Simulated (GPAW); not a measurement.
Computed results, one entry a study.

```xyz
8
Lattice="7.661 0.000 0.000 -3.830 6.634 0.000 0.000 0.000 19.581" Properties=species:S:1:pos:R:3 subject="Work function of SbI3 monolayer at several levels" method="GPAW, PAW setups; slab in vacuum (and 2 further levels or steps)" program="GPAW 26.7.0" settings_of_one_run="mode pw, cutoff 400 eV, PBE, k mesh (6, 6), fermi-dirac smearing, smearing width 0.05 eV, nbands 160, dipole on, probe 5.8 Å, vac 8 Å" cost="9 runs, 2 h in all on 1 thread of Arm Neoverse V1, shared host (the runs of this entry)" notes="Work functions of a gapped slab move with the place of the Fermi level in the gap; over the runs without a planted fault the highest filled level on the mesh lies 6.01 (lcao) to 6.60 eV (vdW-DF2) under the upper vacuum level. The layer’s cell and atoms come from the relaxation; spin-orbit coupling and temperature are left out." work_function_upper_and_lower_face_fermi_level_placed_in_the_gap_by_the_smearing="5.094 and 5.089 eV" ionisation_energy_from_the_upper_face_highest_filled_level_on_the_mesh="6.27 eV" electron_affinity_from_the_upper_face_lowest_empty_kohn_sham_level_on_the_mesh="4.03 eV" dipole_along_the_normal="-8.9e-4 e Å, near the numerical noise"
I     4.952    0.000    8.000
I    -2.476    4.288    8.000
I     1.355    2.346    8.000
Sb    0.000    4.423    9.790
Sb    3.830    2.211    9.790
I     2.709    0.000   11.581
I    -1.355    2.346   11.581
I     2.476    4.288   11.581
```

[Logs are printed without paths, hosts, clocks, repeated set-up lines and the standing remarks that a program may print on its own settings, such as how far it seeks lower states.]

[Hosts, paths, dates, database ids (printed as entryN), source tags and the programs' standing remarks are cut or masked in the printed files.]
